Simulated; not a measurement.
Entries from a set of simulations; values are calculated unless marked as measured.

```
! title: Ti2CCl2 MXene monolayer in a perpendicular field
! method: plane-wave DFT, PBE-D3(BJ), built-in PAW (and 1 further level or step)
! program: unnamed code
! settings of one run: cutoff 420 eV, 18×18×1 k-mesh, smearing width 0.02585 eV, 1 layers, stack Ti2CCl2 MXene monolayer
! cost: 4 runs, 2 min in all on 2 threads of AMD EPYC 7R13 (Zen 3), shared host (the runs of this entry)
! notes: The program’s warnings: xc potential rough in thin density. The first relaxation ran with spin and lost its moment, and the later runs have none; other magnetic states were not tried. The MXene’s terminations sit over the metal atoms of its far layer; the site over carbon or nitrogen, which some compounds prefer, was not run.
! gap without field: none
! work function, upper face: 4.53 eV
! equivalent conductor thickness, atoms held: 6.91 Å
CELL_PARAMETERS angstrom
3.20020 0.00000 0.00000
-1.60010 2.77146 0.00000
0.00000 0.00000 23.52602
ATOMIC_POSITIONS crystal
Cl 0.33333 0.66667 0.38256
Ti 0.66667 0.33333 0.45382
C 0.00000 0.00000 0.50000
Ti 0.33333 0.66667 0.54618
Cl 0.66667 0.33333 0.61744
```

```
! title: 1T-ZrSSe monolayer in a perpendicular field
! method: plane-wave DFT, PBE-D3(BJ), built-in PAW (and 1 further level or step)
! program: unnamed code
! settings of one run: cutoff 420 eV, 12×12×1 k-mesh, smearing width 0.02585 eV, 1 layers, stack 1T-ZrSSe monolayer
! cost: 4 runs, 63 s in all on 2 threads of AMD EPYC 7R13 (Zen 3), shared host (the runs of this entry)
! notes: The program’s warnings: xc potential rough in thin density. Semilocal functionals give gaps that are too small, and excitons are not included. Spin-orbit coupling is left out.
! gap without field: 0.623 eV
! ionisation energy, upper face: 5.77 eV
! electron affinity, upper face: 5.14 eV
! step between the vacuum levels: -0.0305 eV
! equivalent conductor thickness, atoms held: 4.99 Å
CELL_PARAMETERS angstrom
3.70064 0.00000 0.00000
-1.85032 3.20485 0.00000
0.00000 0.00000 21.04908
ATOMIC_POSITIONS crystal
Se 0.66667 0.33333 0.42757
Zr 0.00000 0.00000 0.50588
S 0.33333 0.66667 0.57243
```

[Logs are printed without paths, hosts, clocks, repeated set-up lines and the standing remarks that a program may print on its own settings, such as how far it seeks lower states.]

[Hosts, paths, dates, database ids (printed as entryN), source tags and the programs' standing remarks are cut or masked in the printed files.]

[Maps of the electrostatic potential energy from the program leave out the sawtooth potential of an applied field or a dipole correction, so their vacuum need not be flat; planar profiles and work functions include it.]
